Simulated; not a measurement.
## SnPt (model cell, started as CsCl type), mode at q = (0.25, 0.25, -0.5) of 38.3i cm⁻¹, pattern of space group no. 63: energy from the parent against largest atomic shift, fitted and tested on a withheld row

System: SnPt (model cell, started as CsCl type), mode at q = (0.25, 0.25, -0.5) of 38.3i cm⁻¹, pattern of space group no. 63, 4 Pt and 4 Sn in the cell. Cell as run: a = 4.781, b = 5.856, c = 5.856 Å, angles 70.5, 90.0, 90.0°, 8 atoms. From the study “What SnPt (model cell, started as CsCl type) distorts into”.

Method: DFT PBE, scalar-relativistic, plane waves, PAW. Settings shared by all rows: cutoff 420 eV, Methfessel-Paxton occupations, smearing width 0.15 eV. Each path keeps the symmetry of its pattern, so a lower phase may lie along a pattern not tried. Spin-orbit coupling is left out, which can matter for the heavy elements here. The starting cell was built on a prototype and not taken from a measurement, so the phase need not exist.

Results; the value marked ? is withheld:

| largest atomic shift (Å) | energy from the parent (meV/atom) |
| --- | --- |
| 0 | 0.00 |
| 0.04 | -0.48 |
| 0.08 | ? |
| 0.14 | -2.86 |
| 0.22 | -0.97 |
| 0.32 | 23.37 |

Q: Choose a law, fit it, and give the withheld energy from the parent (largest atomic shift = 0.08 Å).

**Law.** Measured from the parent, where it is zero, the energy is expanded in even powers of the amplitude, as for a mode whose two signs are alike. In symbols, E = c2 u² + c4 u⁴ + c6 u⁶, with energy from the parent in meV/atom.

**Fit.** Least squares on 4 rows gives c2 = -231.184, c4 = 4255.18 and c6 = 2257.65.

| largest atomic shift (Å) | computed | fit | computed − fit |
| --- | --- | --- | --- |
| 0.04 | -0.48 | -0.359 | -0.121 |
| 0.14 | -2.86 | -2.880 | 0.020 |
| 0.22 | -0.97 | -0.965 | -0.005 |
| 0.32 | 23.37 | 23.370 | 0.000 |

The quadratic term is negative, so the parent is unstable along this mode; the fit's minimum lies at u = 0.163 Å, 3.1 meV/atom down.

**Prediction.** At largest atomic shift = 0.08 Å the law predicts -1.305 meV/atom. The computed value is -1.38 meV/atom, 0.075 below the prediction. The row lies between fitted rows, so this is an interpolation.

Measured cost of this study's runs, whether or not they are used above (PBE, SnPt, cutoff 420 eV), all on 4 threads of Intel Xeon Platinum 8259CL at 2.50GHz (Skylake/Cascade Lake), shared host:

| run | atoms | k-mesh | q-mesh | runs | wall time |
| --- | --- | --- | --- | --- | --- |
| SCF | 2 | 6×6×6 | – | 1 | 0.81 s |
| cell relaxation | 2 | 12×12×12 | – | 2 | 7.2 to 7.7 s each |
| SCF | 2 | 12×12×12 | – | 1 | 1.8 s |
| DFPT phonons | 2 | 12×12×12 | 4×4×4 | 1 | 7.3 min |
| SCF | 4 | 12×8×8 | – | 21 | 4 to 14 s each |
| cell relaxation | 4 | 12×8×8 | – | 3 | 40 s to 2.6 min each |
| DFPT phonons | 4 | 12×8×8 | – | 3 | 86 s to 2.3 min each |
| SCF | 8 | 8×6×6 | – | 6 | 12 to 13 s each |

[Hosts, paths, dates, database ids (printed as entryN), source tags and the programs' standing remarks are cut or masked in the printed files.]
